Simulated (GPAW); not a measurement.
## C(111), 5 bilayers, H below, Cl above: work function by functional and basis

Aim: the work function of both faces of C(111), 5 bilayers, H below, Cl above, and its spread over functionals and bases.

Main program and level: GPAW 26.7.0; GPAW, PAW setups; slab in vacuum, relaxation, in the first sound run; inputs show where later runs differ.

Report form: the programs' logs are mostly left out.

## Step 1: The starting structure

The cell holds 12 atoms: 1 H, 10 C and 1 Cl. Its edges and angles: a = 2.524 Å, b = 2.524 Å, c = 29.630 Å, α = 90.0°, β = 90.0°, γ = 120.0°. Vacuum lies along c.

## Step 2: Relaxation

Forces are removed first; all later runs use this geometry.

run.py reads:

```python
import json
import numpy as np
from ase import Atoms
from ase.constraints import FixAtoms
from ase.optimize import BFGS
from gpaw import GPAW, PW

slab = Atoms(
    ['H', 'C', 'C', 'C', 'C', 'C', 'C', 'C', 'C', 'C', 'C', 'Cl'],
    positions=[
        [0.00000, 0.00000, 9.00000],
        [0.00000, 0.00000, 10.10000],
        [0.00000, 1.45745, 10.61529],
        [0.00000, 1.45745, 12.16114],
        [1.26219, 0.72872, 12.67643],
        [1.26219, 0.72872, 14.22228],
        [0.00000, 0.00000, 14.73757],
        [0.00000, 0.00000, 16.28342],
        [0.00000, 1.45745, 16.79871],
        [0.00000, 1.45745, 18.34456],
        [1.26219, 0.72872, 18.85985],
        [1.26219, 0.72872, 20.62985]],
    cell=[[2.52437, 0.0, 0.0], [-1.26219, 2.18617, 0.0], [0.0, 0.0, 29.62985]],
    pbc=[True, True, False])

slab.calc = GPAW(mode=PW(500), xc='PBE', kpts={'size': (14, 14, 1), 'gamma': True},
                 occupations={'name': 'fermi-dirac', 'width': 0.1}, nbands='160%',
                 convergence={'density': 1e-05}, maxiter=200,
                 poissonsolver={'dipolelayer': 'xy'},
                 symmetry={'tolerance': 1e-3}, txt='slab.txt')
result = {}
slab.set_constraint(FixAtoms([]))
path = []
opt = BFGS(slab, maxstep=0.2)
opt.attach(lambda: path.append((slab.get_potential_energy(), slab.positions.tolist(), slab.get_forces().tolist())))
result['relaxed'] = bool(opt.run(fmax=0.03, steps=40))
result['path'] = path
energy = slab.get_potential_energy()
fermi = slab.calc.get_fermi_level()
v = slab.calc.get_electrostatic_potential().mean((0, 1)) - fermi
n = slab.calc.get_pseudo_density().mean((0, 1))
L = slab.cell[2, 2]
z = np.arange(len(v)) * L / len(v)
low, high = slab.positions[:, 2].min(), slab.positions[:, 2].max()
below, above = np.interp([low - 6.8, high + 6.8], z, v)
slopes = [np.interp(x, z, np.gradient(v, z)) for x in (low - 6.8, high + 6.8)]
eps = np.array([[slab.calc.get_eigenvalues(k, s) for k in range(len(slab.calc.get_ibz_k_points()))]
                for s in range(slab.calc.get_number_of_spins())]) - fermi
top, bottom = eps[eps < 0].max(), eps[eps > 0].min()
dipole = slab.get_dipole_moment()[2]
print(f'energy {energy:.4f} eV, Fermi level {fermi:.4f} eV, dipole {dipole:.5f} e A')
print(f'potential 6.8 A off the faces, from the Fermi level: lower {below:.4f} eV, upper {above:.4f} eV')
print(f'slope of the potential there: lower {slopes[0]:.5f}, upper {slopes[1]:.5f} eV/A')
print(f'nearest levels on the mesh: {top:.4f} and {bottom:.4f} eV')
print('magnetic moment', round(slab.get_magnetic_moment(), 3))
result.update(energy=energy, fermi=fermi, dipole=dipole, below=below, above=above, slopes=slopes, edges=[top, bottom],
              z=z.tolist(), v=v.tolist(), n=n.tolist(), positions=slab.positions.tolist(),
              forces=slab.get_forces(apply_constraint=False).tolist(), moments=slab.get_magnetic_moments().tolist())
json.dump(result, open('result.json', 'w'))
```

The run is started by

```
$ OMP_NUM_THREADS=1 OPENBLAS_NUM_THREADS=1 python run.py
```

Run time: 18 min. Hardware: 1 thread of Arm Neoverse N1, shared host; peak memory 0.29 GiB.

Step by step:

| step | energy less that of the first step (eV) | largest force (eV/Å) |
| --- | --- | --- |
| 1 | 0.0000 | 1.0410 |
| 2 | -0.0154 | 0.2304 |
| 3 | -0.0162 | 0.0965 |
| 4 | -0.0165 | 0.0455 |
| 5 | -0.0166 | 0.0365 |
| 6 | -0.0166 | 0.0127 |

The atoms that moved most (Å):

```
atom     dx     dy      dz  length
  C2  0.000  0.000   0.014   0.014
  C3  0.000  0.000  -0.013   0.013
 C10  0.000  0.000   0.011   0.011
 C11  0.000  0.000  -0.008   0.008
```

Numbers from this step:

```yaml
dipole_along_the_normal: -0.02211 e·Å
levels_nearest_the_fermi_level_on_the_mesh: -0.2574, 0.04630 eV from the Fermi level
upper_work_function: 2.331 eV
lower_work_function: 1.594 eV
```

The electrostatic potential energy of an electron (without an applied field's), less the Fermi level, planar mean oscillates, so the rows of the table below give means over windows of 2.08 Å about each position, cut where the curve ends. Its maxima inside the range that stand out by 2 % of the span (Å: eV): 9.3: -3.03, 11.4: -4.29, 13.4: -4.54, 15.6: -4.82, 17.6: -4.91, 19.7: -3.93. Its minima: 9.0: -3.81, 10.5: -25.1, 12.3: -24.6, 14.6: -24.9, 16.4: -25.2, 18.5: -25.7, 20.6: -33.4.

Table of electrostatic potential energy of an electron (without an applied field's), less the Fermi level, planar mean by z; means over each step:

```
z (Å)  electrostatic potential energy of an electron (without an applied field's), less the Fermi level, planar mean (eV)
 1.04                                                                                                                1.63
 3.12                                                                                                                1.59
 5.20                                                                                                                1.52
 7.28                                                                                                                1.04
 9.36                                                                                                               -8.68
11.44                                                                                                               -15.0
13.52                                                                                                               -15.1
15.60                                                                                                               -15.4
17.68                                                                                                               -15.6
19.76                                                                                                               -16.0
21.84                                                                                                               -3.13
23.92                                                                                                                2.29
26.00                                                                                                                2.33
28.08                                                                                                                2.33
```

The pseudo valence density, planar mean oscillates, so the rows of the table below give means over windows of 2.04 Å about each position, cut where the curve ends. Its maxima inside the range that stand out by 2 % of the span (Å: e/Å³): 10.4: 1.11, 12.4: 1.10, 14.4: 1.09, 16.5: 1.09, 18.5: 1.08, 20.9: 0.857. Its minima: 11.3: 0.397, 13.5: 0.396, 15.6: 0.393, 17.6: 0.387, 19.6: 0.360.

The pseudo valence density, planar mean by z; means over each step:

z (Å), pseudo valence density, planar mean (e/Å³) and a bar:
```
     3.06       0.00 
     5.10       0.00 
     7.14       0.00 
     9.18       0.36 ###############
    11.22       0.70 ##############################
    13.26       0.70 ##############################
    15.30       0.70 ##############################
    17.34       0.70 ##############################
    19.38       0.69 ##############################
    21.42       0.41 #################
    23.46       0.00 
    25.50       0.00
```

The relaxation lowered the energy of the cell by 0.0166 eV (energies extrapolated to zero smearing; the optimiser's log prints free energies). The largest force left on a free atom is 0.013 eV/Å.

## Step 3: The slab's potential

The work function is the vacuum plateau of the electrostatic potential less the Fermi level; a dipole layer lets the two faces have plateaus of their own.

This step: GPAW, PAW setups; slab in vacuum (GPAW 26.7.0).

run.py: that of step 2 with these lines changed.

```diff
@@ -3,4 +3,2 @@
 from ase import Atoms
-from ase.constraints import FixAtoms
-from ase.optimize import BFGS
 from gpaw import GPAW, PW
@@ -10,14 +8,14 @@
     positions=[
-        [0.00000, 0.00000, 9.00000],
-        [0.00000, 0.00000, 10.10000],
-        [0.00000, 1.45745, 10.61529],
-        [0.00000, 1.45745, 12.16114],
-        [1.26219, 0.72872, 12.67643],
-        [1.26219, 0.72872, 14.22228],
-        [0.00000, 0.00000, 14.73757],
-        [0.00000, 0.00000, 16.28342],
-        [0.00000, 1.45745, 16.79871],
-        [0.00000, 1.45745, 18.34456],
-        [1.26219, 0.72872, 18.85985],
-        [1.26219, 0.72872, 20.62985]],
+        [0.00000, 0.00000, 9.00452],
+        [-0.00000, 0.00000, 10.11381],
+        [0.00000, 1.45745, 10.60254],
+        [0.00000, 1.45745, 12.15709],
+        [1.26219, 0.72872, 12.67232],
+        [1.26219, 0.72872, 14.22100],
+        [0.00000, -0.00000, 14.73640],
+        [0.00000, 0.00000, 16.28492],
+        [0.00000, 1.45745, 16.79870],
+        [0.00000, 1.45745, 18.35510],
+        [1.26219, 0.72872, 18.85202],
+        [1.26219, 0.72872, 20.63057]],
     cell=[[2.52437, 0.0, 0.0], [-1.26219, 2.18617, 0.0], [0.0, 0.0, 29.62985]],
@@ -31,8 +29,2 @@
 result = {}
-slab.set_constraint(FixAtoms([]))
-path = []
-opt = BFGS(slab, maxstep=0.2)
-opt.attach(lambda: path.append((slab.get_potential_energy(), slab.positions.tolist(), slab.get_forces().tolist())))
-result['relaxed'] = bool(opt.run(fmax=0.03, steps=40))
-result['path'] = path
 energy = slab.get_potential_energy()
```

Run time: 8.3 min. Hardware: 1 thread; peak memory 0.28 GiB.

Numbers from this step:

| Item | Value |
| --- | --- |
| dipole along the normal | -0.02226 e·Å |
| levels nearest the Fermi level on the mesh | -0.2572, 0.04693 eV from the Fermi level |
| lower work function | 1.591 eV |

The electrostatic potential energy of an electron (without an applied field's), less the Fermi level, planar mean oscillates, so the rows of the table below give means over windows of 2.08 Å about each position, cut where the curve ends. Its maxima inside the range that stand out by 2 % of the span (Å: eV): 9.3: -3.03, 11.4: -4.29, 13.4: -4.54, 15.6: -4.82, 17.6: -4.91, 19.7: -3.93. Its minima: 9.0: -3.81, 10.5: -25.1, 12.3: -24.6, 14.6: -24.9, 16.4: -25.2, 18.5: -25.7, 20.6: -33.4.

Table of electrostatic potential energy of an electron (without an applied field's), less the Fermi level, planar mean by z; means over each step:

```csv
z (Å),"electrostatic potential energy of an electron (without an applied field's), less the Fermi level, planar mean (eV)"
1.04,1.63
3.12,1.58
5.20,1.51
7.28,1.03
9.36,-8.68
11.44,-15.0
13.52,-15.1
15.60,-15.4
17.68,-15.6
19.76,-16.0
21.84,-3.13
23.92,2.29
26.00,2.33
28.08,2.33
```

The pseudo valence density, planar mean oscillates, so the rows of the table below give means over windows of 2.04 Å about each position, cut where the curve ends. Its maxima inside the range that stand out by 2 % of the span (Å: e/Å³): 10.4: 1.11, 12.4: 1.10, 14.4: 1.09, 16.5: 1.09, 18.5: 1.08, 20.9: 0.857. Its minima: 11.3: 0.397, 13.5: 0.396, 15.6: 0.393, 17.6: 0.387, 19.6: 0.360.

Pseudo valence density, planar mean against z; means over each step:

z (Å), pseudo valence density, planar mean (e/Å³) and a bar:
```
     3.06       0.00 
     5.10       0.00 
     7.14       0.00 
     9.18       0.36 ###############
    11.22       0.70 ##############################
    13.26       0.70 ##############################
    15.30       0.70 ##############################
    17.34       0.70 ##############################
    19.38       0.69 ##############################
    21.42       0.41 #################
    23.46       0.00 
    25.50       0.00
```

The potential is flat to 0.003 eV/Å where it is read, so the vacuum is wide enough.

## Step 4: OptPBE vdW: xc = "optPBE-vdW"

The same geometry under optPBE-vdW, to see how far the functional moves the levels against the vacuum (the van der Waals functionals take revPBE setups).

run.py: that of step 3 with these lines changed.

```diff
@@ -23,3 +23,3 @@
 
-slab.calc = GPAW(mode=PW(500), xc='PBE', kpts={'size': (14, 14, 1), 'gamma': True},
+slab.calc = GPAW(mode=PW(500), xc='optPBE-vdW', kpts={'size': (14, 14, 1), 'gamma': True},
                  occupations={'name': 'fermi-dirac', 'width': 0.1}, nbands='160%',
```

Wall time 8.7 min (1 thread); peak memory 0.44 GiB.

Numbers from this step:

- dipole along the normal: -0.02478 e·Å
- levels nearest the Fermi level on the mesh: -0.2843, 0.04480 eV from the Fermi level
- upper work function: 2.797 eV
- lower work function: 1.975 eV

The electrostatic potential energy of an electron (without an applied field's), less the Fermi level, planar mean oscillates, so the rows of the table below give means over windows of 2.08 Å about each position, cut where the curve ends. Its maxima inside the range that stand out by 2 % of the span (Å: eV): 11.4: -4.20, 13.4: -4.46, 15.6: -4.76, 17.6: -4.86, 19.7: -3.89. Its minima: 10.5: -24.9, 12.3: -24.4, 14.6: -24.7, 16.4: -25.0, 18.5: -25.5, 20.6: -33.2.

The electrostatic potential energy of an electron (without an applied field's), less the Fermi level, planar mean by z; means over each step:

```csv
z (Å),"electrostatic potential energy of an electron (without an applied field's), less the Fermi level, planar mean (eV)"
1.04,2.01
3.12,1.97
5.20,1.90
7.28,1.43
9.36,-8.44
11.44,-14.9
13.52,-15.0
15.60,-15.3
17.68,-15.5
19.76,-15.9
21.84,-2.86
23.92,2.73
26.00,2.79
28.08,2.80
```

The pseudo valence density, planar mean oscillates, so the rows of the table below give means over windows of 2.04 Å about each position, cut where the curve ends. Its maxima inside the range that stand out by 2 % of the span (Å: e/Å³): 10.4: 1.11, 12.4: 1.10, 14.4: 1.10, 16.5: 1.09, 18.5: 1.09, 20.9: 0.857. Its minima: 11.3: 0.395, 13.5: 0.394, 15.6: 0.390, 17.6: 0.384, 19.6: 0.356.

Table of pseudo valence density, planar mean by z; means over each step:

| z (Å) | pseudo valence density, planar mean (e/Å³) |
| --- | --- |
| 3.06 | 5.5e-5 |
| 5.10 | 3.2e-4 |
| 7.14 | 0.00451 |
| 9.18 | 0.357 |
| 11.22 | 0.702 |
| 13.26 | 0.699 |
| 15.30 | 0.700 |
| 17.34 | 0.699 |
| 19.38 | 0.691 |
| 21.42 | 0.408 |
| 23.46 | 0.00209 |
| 25.50 | 8.3e-5 |

Force by atom:

```
atom  x (eV/Å)  y (eV/Å)  z (eV/Å)   size
  H1     0.000     0.000    -0.039  0.039
  C2     0.000     0.000    -0.118  0.118
  C3     0.000     0.000     0.017  0.017
  C4     0.000     0.000     0.009  0.009
  C5     0.000     0.000    -0.003  0.003
  C6     0.000     0.000    -0.012  0.012
  C7     0.000     0.000    -0.012  0.012
  C8     0.000     0.000    -0.010  0.010
  C9     0.000     0.000    -0.009  0.009
 C10     0.000     0.000    -0.010  0.010
 C11     0.000     0.000    -0.078  0.078
Cl12     0.000     0.000     0.264  0.264
```

The upper face's work function is 2.797 eV, against 2.331 eV in the first plane-wave PBE run at this geometry.

## Step 5: Self-consistent run: xc = "RPBE"

The same geometry under RPBE, to see how far the functional moves the levels against the vacuum.

run.py: that of step 4 with these lines changed.

```diff
@@ -23,3 +23,3 @@
 
-slab.calc = GPAW(mode=PW(500), xc='optPBE-vdW', kpts={'size': (14, 14, 1), 'gamma': True},
+slab.calc = GPAW(mode=PW(500), xc='RPBE', kpts={'size': (14, 14, 1), 'gamma': True},
                  occupations={'name': 'fermi-dirac', 'width': 0.1}, nbands='160%',
```

The job ended after 6.7 min (1 thread; peak memory 0.28 GiB).

Numbers from this step:

| Quantity | Value |
| --- | --- |
| dipole along the normal | -0.02033 e·Å |
| levels nearest the Fermi level on the mesh | -0.2487, 0.03428 eV from the Fermi level |
| upper work function | 2.238 eV |
| lower work function | 1.560 eV |

The upper face's work function is 2.238 eV, against 2.331 eV in the first plane-wave PBE run at this geometry.

## Step 6: Self-consistent run: xc = "revPBE"

The same geometry under revPBE, to see how far the functional moves the levels against the vacuum.

run.py: that of step 5 with these lines changed.

```diff
@@ -23,3 +23,3 @@
 
-slab.calc = GPAW(mode=PW(500), xc='RPBE', kpts={'size': (14, 14, 1), 'gamma': True},
+slab.calc = GPAW(mode=PW(500), xc='revPBE', kpts={'size': (14, 14, 1), 'gamma': True},
                  occupations={'name': 'fermi-dirac', 'width': 0.1}, nbands='160%',
```

Wall time 5.9 min (1 thread); peak memory 0.28 GiB.

This step gave:

```yaml
dipole_along_the_normal: -0.01958 e·Å
levels_nearest_the_fermi_level_on_the_mesh: -0.2399, 0.02558 eV from the Fermi level
upper_work_function: 2.176 eV
lower_work_function: 1.521 eV
```

The electrostatic potential energy of an electron (without an applied field's), less the Fermi level, planar mean oscillates, so the rows of the table below give means over windows of 2.08 Å about each position, cut where the curve ends. Its maxima inside the range that stand out by 2 % of the span (Å: eV): 9.3: -3.15, 11.4: -4.43, 13.4: -4.66, 15.6: -4.94, 17.6: -5.03, 19.7: -4.01. Its minima: 9.0: -3.93, 10.5: -25.3, 12.3: -24.7, 14.6: -25.0, 16.4: -25.3, 18.5: -25.8, 20.6: -33.4.

The electrostatic potential energy of an electron (without an applied field's), less the Fermi level, planar mean by z; means over each step:

z (Å), electrostatic potential energy of an electron (without an applied field's), less the Fermi level, planar mean (eV) and a bar from the least value:
```
     1.04        1.6 #############################
     3.12        1.5 #############################
     5.20        1.4 #############################
     7.28        0.9 ############################
     9.36       -8.8 ############
    11.44      -15.2 #
    13.52      -15.3 #
    15.60      -15.5 #
    17.68      -15.7 #
    19.76      -16.1 
    21.84       -3.2 #####################
    23.92        2.1 ##############################
    26.00        2.2 ##############################
    28.08        2.2 ##############################
```

The upper face's work function is 2.176 eV, against 2.331 eV in the first plane-wave PBE run at this geometry.

## Step 7: Self-consistent run: xc = "vdW-DF2"

The same geometry under vdW-DF2, to see how far the functional moves the levels against the vacuum (the van der Waals functionals take revPBE setups).

run.py: that of step 6 with these lines changed.

```diff
@@ -23,3 +23,3 @@
 
-slab.calc = GPAW(mode=PW(500), xc='revPBE', kpts={'size': (14, 14, 1), 'gamma': True},
+slab.calc = GPAW(mode=PW(500), xc='vdW-DF2', kpts={'size': (14, 14, 1), 'gamma': True},
                  occupations={'name': 'fermi-dirac', 'width': 0.1}, nbands='160%',
```

The job ended after 16 min (1 thread; peak memory 0.44 GiB).

This step gave:

- dipole along the normal: -0.02665 e·Å
- levels nearest the Fermi level on the mesh: -0.2704, 0.04519 eV from the Fermi level
- upper work function: 3.160 eV
- lower work function: 2.275 eV

The upper face's work function is 3.160 eV, against 2.331 eV in the first plane-wave PBE run at this geometry.

(Part 1 of 2 ends here.)

[Logs are printed without paths, hosts, clocks, repeated set-up lines and the standing remarks that a program may print on its own settings, such as how far it seeks lower states.]

[Hosts, paths, dates, database ids (printed as entryN), source tags and the programs' standing remarks are cut or masked in the printed files.]
